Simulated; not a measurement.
# Current across vacuum gaps: Ir(111) / 4.0 Å vacuum / Ir(111) and others, part 2 of 2

The current across several gaps between the same faces, first Ir(111) / 4.0 Å vacuum / Ir(111).

unnamed code; plane-wave DFT, PBE, PAW files; density and current solved under bias between two reservoirs (Landauer), atoms on ideal sites; PAW set soft_1.

So far. Step 2 (The sweep at 4.0 Å): I/V at 0.4 V is 0.3520 G0 per cell.

### Step 3. Gap of 5.5 Å, plane to plane

The gap changes to 5.5 Å.

The cell differs from the one that the last finished run ended in (c 62.334 → 63.834 Å).

The input, input.yaml:

```yaml
crystal:
  lattice:
    - [2.7148657757, 0.0, 0.0]
    - [-1.3574328878, 2.3511427296, 0.0]
    - [0.0, 0.0, 63.8335724705]
  atoms:
    - { symbol: Ir, position: [0.0, 0.0, 0.1096601636] }
    - { symbol: Ir, position: [0.3333333333, 0.6666666667, 0.1443860694] }
    - { symbol: Ir, position: [0.6666666667, 0.3333333333, 0.1791119752] }
    - { symbol: Ir, position: [0.0, 0.0, 0.213837881] }
    - { symbol: Ir, position: [0.3333333333, 0.6666666667, 0.2485637867] }
    - { symbol: Ir, position: [0.6666666667, 0.3333333333, 0.2832896925] }
    - { symbol: Ir, position: [0.0, 0.0, 0.3180155983] }
    - { symbol: Ir, position: [0.3333333333, 0.6666666667, 0.3527415041] }
    - { symbol: Ir, position: [0.6666666667, 0.3333333333, 0.3874674099] }
    - { symbol: Ir, position: [0.0, 0.0, 0.4221933157] }
    - { symbol: Ir, position: [0.3333333333, 0.6666666667, 0.4569192214] }
    - { symbol: Ir, position: [0.0, 0.0, 0.5430807786] }
    - { symbol: Ir, position: [0.3333333333, 0.6666666667, 0.5778066843] }
    - { symbol: Ir, position: [0.6666666667, 0.3333333333, 0.6125325901] }
    - { symbol: Ir, position: [0.0, 0.0, 0.6472584959] }
    - { symbol: Ir, position: [0.3333333333, 0.6666666667, 0.6819844017] }
    - { symbol: Ir, position: [0.6666666667, 0.3333333333, 0.7167103075] }
    - { symbol: Ir, position: [0.0, 0.0, 0.7514362133] }
    - { symbol: Ir, position: [0.3333333333, 0.6666666667, 0.786162119] }
    - { symbol: Ir, position: [0.6666666667, 0.3333333333, 0.8208880248] }
    - { symbol: Ir, position: [0.0, 0.0, 0.8556139306] }
    - { symbol: Ir, position: [0.3333333333, 0.6666666667, 0.8903398364] }
kpoints:
  mp_grid: { grid: [8, 8, 1] }
hamiltonian:
  xc: pbe
  pseudopotentials: { kind: paw, paw: { folder: soft_1 } }
scf:
  occupations: { method: fermi_dirac, width: 0.1 }
  max_iter: 80
output:
  current_voltage:
    leads: [[4, 5], [15, 16]]
    bias: [0.4, 0.8]
    kmesh: [18, 18]
    de: 0.036
    electrode_ends: [10, 11]
  write_potential: true
  write_density: true
  volumetric_format: npy
```

On the command line:

```bash
$ dft run input.yaml --threads 4 --pin off --max-ram 15360MiB --backend cpu --events-out ev --progress --plain --runs-dir out
```

Numbers of over 12 decimals in the logs are rounded to 6 here.

What it wrote:

```text
[...]
Crystal: 22 atoms, lattice volume = 407.452 Å³
Basis set: ecut = 420 eV, 8031 PW (Γ)
Bands: 225, of which v1, the nominal top of the filled ones, is band 187 counted from 1 (186 counted from 0)
Symmetry: 12 space group operations
[...]
k-points: 10 of 64
[...]
SCF iter  11: F=-262606.342264 eV  HF=-262606.342264 eV  |F-HF|=1.68e-8  |Δ(HF+E_count)|=   1.62e-8  Δρ=1.72e-6  dr2=2.97e-8  ethr=2.67e-11  ⟨swp⟩=11.4  Hψ=6857  notcnv=0
SCF 1 converged in 11 iterations: F = -262606.342264 eV  dr2 = 2.97e-8
[...]
bias +0 V, iteration  1: dr2 3.16e-2 eV, mean Fermi level 18.4042 eV
bias +0 V, iteration  2: dr2 2.10e-3 eV, mean Fermi level 18.4072 eV
bias +0 V, iteration  3: dr2 5.43e-4 eV, mean Fermi level 18.4062 eV
bias +0 V, iteration  4: dr2 3.20e-5 eV, mean Fermi level 18.4064 eV
bias +0 V, iteration  5: dr2 2.82e-6 eV, mean Fermi level 18.4065 eV
bias +0 V, iteration  6: dr2 6.04e-7 eV, mean Fermi level 18.4065 eV
bias +0 V, iteration  7: dr2 7.05e-8 eV, mean Fermi level 18.4066 eV
bias +0.4 V, iteration  1: dr2 8.15e2 eV, mean Fermi level 18.3998 eV
bias +0.4 V, iteration  2: dr2 2.04e2 eV, mean Fermi level 18.4077 eV
bias +0.4 V, iteration  3: dr2 2.93e-2 eV, mean Fermi level 18.4056 eV
bias +0.4 V, iteration  4: dr2 2.82e-2 eV, mean Fermi level 18.4063 eV
bias +0.4 V, iteration  5: dr2 5.87e-3 eV, mean Fermi level 18.4064 eV
bias +0.4 V, iteration  6: dr2 2.75e-4 eV, mean Fermi level 18.4064 eV
bias +0.4 V, iteration  7: dr2 1.16e-5 eV, mean Fermi level 18.4064 eV
bias +0.4 V, iteration  8: dr2 4.33e-6 eV, mean Fermi level 18.4064 eV
bias +0.4 V, iteration  9: dr2 3.85e-6 eV, mean Fermi level 18.4064 eV
bias +0.4 V, iteration 10: dr2 3.48e-6 eV, mean Fermi level 18.4064 eV
bias +0.4 V, iteration 11: dr2 9.88e-8 eV, mean Fermi level 18.4064 eV
bias +0.8 V, iteration  1: dr2 1.78e-3 eV, mean Fermi level 18.4063 eV
bias +0.8 V, iteration  2: dr2 9.14e-5 eV, mean Fermi level 18.4062 eV
bias +0.8 V, iteration  3: dr2 8.31e-6 eV, mean Fermi level 18.4061 eV
bias +0.8 V, iteration  4: dr2 3.59e-6 eV, mean Fermi level 18.4061 eV
bias +0.8 V, iteration  5: dr2 3.31e-7 eV, mean Fermi level 18.4060 eV
bias +0.8 V, iteration  6: dr2 1.54e-7 eV, mean Fermi level 18.4060 eV
bias +0.8 V, iteration  7: dr2 1.75e-8 eV, mean Fermi level 18.4060 eV
transmission: 146 of 1443 steps passed
transmission: 290 of 1443 steps passed
[...]
transmission: 1443 of 1443 steps passed
[...]
SCF converged after 11 iterations
Free energy (F): -262606.342264 eV
[...]
Internal energy: -262605.383642 eV  (E = F + TS)
E sigma→0 (E₀):  -262605.862953 eV
Entropy (-TS):   -0.958622 eV (-43.574 meV/atom)
Fermi energy:    18.403609 eV
[...]
--- Band table (eV; the first three rows and the last of 10) ---
  k-point 0: bands = [... 183 lower, 17.1716, 17.1716, 17.1716, 17.1790, 17.1790, 17.1790, 17.1790, 17.3523, ... 34 higher]
  k-point 1: bands = [... 183 lower, 16.8074, 16.8880, 16.9557, 17.0444, 17.0444, 17.0831, 17.1327, 17.3179, ... 34 higher]
  k-point 2: bands = [... 183 lower, 17.0301, 17.2541, 17.2541, 17.2566, 17.2840, 17.4528, 17.4529, 17.6340, ... 34 higher]
  k-point 9: bands = [... 183 lower, 18.5345, 18.7385, 18.7397, 18.8280, 18.8280, 18.9169, 18.9170, 19.0842, ... 34 higher]
--- Current–voltage curve ---
[...]
electrodes : end at 29.17 and 34.67 Å
  density    : 247 bands, filled at a thermal energy of 1.000e-1 eV; current at 300 K
[...]
+0.8     1.1759e-6           9.6553e-7            1.1730e-6      3.7034e-10     +0.794           1.07e-2           39.1   7
  At 0 V the conductance is 1.1923e-6 S, 1.8680e13 S/m².
```

It took 3.8 min on 4 threads of AMD EPYC 9R14 (Zen 4), shared host; peak memory 3 GiB.

Numbers from this step:

```
free energy                               : -262606.3423 eV
energy at zero smearing                   : -262605.8630 eV
Fermi energy                              : 18.40 eV
conductance at 0 V                        : 1.87e13 S/m²
conductance at 0 V per cell               : 0.01539 G₀
current at 0.4 V                          : 5.08e-7 A
voltage drop at 0.4 V                     : 0.3968 V
current at 0.8 V                          : 1.18e-6 A
voltage drop at 0.8 V                     : 0.7942 V
I/V at the lowest positive bias, per cell : 0.01639 G₀
```

Cell area 6.383 Å². The current through one cell, I by bias:

```tsv
bias (V)	current through one cell, I (μA)
0.000	0
0.400	0.508
0.800	1.18
```

Curves for up to five of the biases; the window between the two Fermi levels is ±V/2. Table of transmission per spin, zone mean by energy, zero at the mean Fermi level; read off at these points:

```tsv
energy (eV)	0 V	0.4 V	0.8 V
-0.684	-	-	0.0249
-0.612	-	-	0.0168
-0.540	-	-	0.0133
-0.504	-	-	0.0134
-0.432	-	0.0298	0.0144
-0.360	-	0.0227	0.0216
-0.288	0.0244	0.0189	0.0308
-0.216	0.0160	0.0181	0.0231
-0.180	0.0154	0.0185	0.0220
-0.108	0.0145	0.0223	0.0202
-0.036	0.0146	0.0151	0.0184
0.000	0.0148	0.0143	0.0192
0.036	0.0157	0.0141	0.0204
0.108	0.0217	0.0139	0.0176
0.180	0.0174	0.0141	0.0144
0.216	0.0401	0.0145	0.0141
0.288	0.0169	0.0171	0.0138
0.360	-	0.0163	0.0136
0.432	-	0.0162	0.0144
0.504	-	-	0.0159
0.540	-	-	0.0155
0.612	-	-	0.0179
0.684	-	-	0.0148
```

The open channels of the leads at 0 V, zone mean by energy, zero at the Fermi level:

```tsv
energy (eV)	channels left	channels right
-0.288	1.45	1.45
-0.252	1.45	1.45
-0.216	1.45	1.45
-0.180	1.41	1.41
-0.144	1.41	1.41
-0.108	1.41	1.41
-0.072	1.49	1.49
-0.036	1.52	1.52
0.000	1.56	1.56
0.036	1.65	1.65
0.072	1.69	1.69
0.108	1.65	1.65
0.144	1.73	1.73
0.180	1.77	1.77
0.216	1.88	1.88
0.252	1.78	1.78
0.288	1.71	1.71
```

The Hartree potential energy less that at 0 V, planar mean by z:

```tsv
z (Å)	0.4 V (eV)	0.8 V (eV)
0.0	-0.00451	-0.00713
2.5	0.0911	0.182
5.0	0.182	0.363
7.5	0.200	0.399
10.0	0.200	0.400
12.5	0.200	0.399
15.0	0.199	0.398
17.5	0.199	0.398
20.0	0.199	0.398
22.5	0.199	0.399
25.0	0.199	0.398
27.5	0.199	0.400
30.0	0.199	0.405
32.5	-0.0710	-0.152
35.0	-0.197	-0.395
37.5	-0.200	-0.400
40.0	-0.198	-0.397
42.5	-0.197	-0.395
45.0	-0.199	-0.397
47.5	-0.200	-0.399
50.0	-0.200	-0.400
52.5	-0.200	-0.400
55.0	-0.200	-0.401
57.5	-0.201	-0.402
60.0	-0.150	-0.296
62.5	-0.0555	-0.108
```

I/V at 0.4 V is 0.01639 G0 per cell, against 0.3520 at 4 Å.

By hand for the two widest gaps: β = ln(0.352/0.0164) / (5.5 − 4) Å = 2.04 Å⁻¹, and ħ²β²/8m = 0.9525 eV Å² × β² = 3.98 eV.

### Step 4. Differences of the sweep at 4.0 Å

This step: plane-wave DFT, PBE, PAW files; density and current solved under bias between two reservoirs (Landauer), differences of the sweep; PAW set soft_1.

Table of dI/dV by differences by bias:

```tsv
bias (V)	dI/dV by differences (G0 a cell)
0.200	0.352
0.600	0.324
```

### Step 5. Differences of the sweep at 5.5 Å

The dI/dV by differences by bias:

```tsv
bias (V)	dI/dV by differences (G0 a cell)
0.200	0.0164
0.600	0.0216
```

### Step 6. Fit against the gap

This step: plane-wave DFT, PBE, PAW files; density and current solved under bias between two reservoirs (Landauer), atoms on ideal sites; fit of ln against the gap; PAW set soft_1.

Conductance at 0 V against gap:

```tsv
gap (Å)	conductance at 0 V (S/m²)
4.000	4.7e14
5.500	1.9e13
```

Table of current at 0.8 V by gap:

```tsv
gap (Å)	current at 0.8 V (μA)
4.000	21.0
5.500	1.18
```

### Step 7. Outcome

```json
{
  "I/V at 0.4 V, gap 4 Å": "0.3520 G0 per cell",
  "I/V at 0.4 V, gap 5.5 Å": "0.01639 G0 per cell",
  "decay constant β between the two widest gaps": "2.04 Å⁻¹",
  "apparent barrier ħ²β²/8m from the widest gaps": "3.98 eV"
}
```

**Reading.** Between the two widest gaps the current (at 0.4 V) falls by a factor of 7.7 per ångström (β = 2.0 Å⁻¹), an apparent barrier of 4.0 eV. The gaps are counted from plane to plane of nuclei. An apparent barrier under the work function is expected while the two surface potentials overlap. At 0.8 V the share of the bias that falls between the cuts in the two leads rises from 89 % at 4 Å to 99.3 % at 5.5 Å. On every other k-point the current at 5.5 Å differs by up to 18 % (at 0.8 V), so the mesh isn't converged. Spin-orbit coupling is left out, which matters for Ir.

[Logs are printed without paths, hosts, clocks, repeated set-up lines and the standing remarks that a program may print on its own settings, such as how far it seeks lower states.]

[Hosts, paths, dates, database ids (printed as entryN), source tags and the programs' standing remarks are cut or masked in the printed files.]
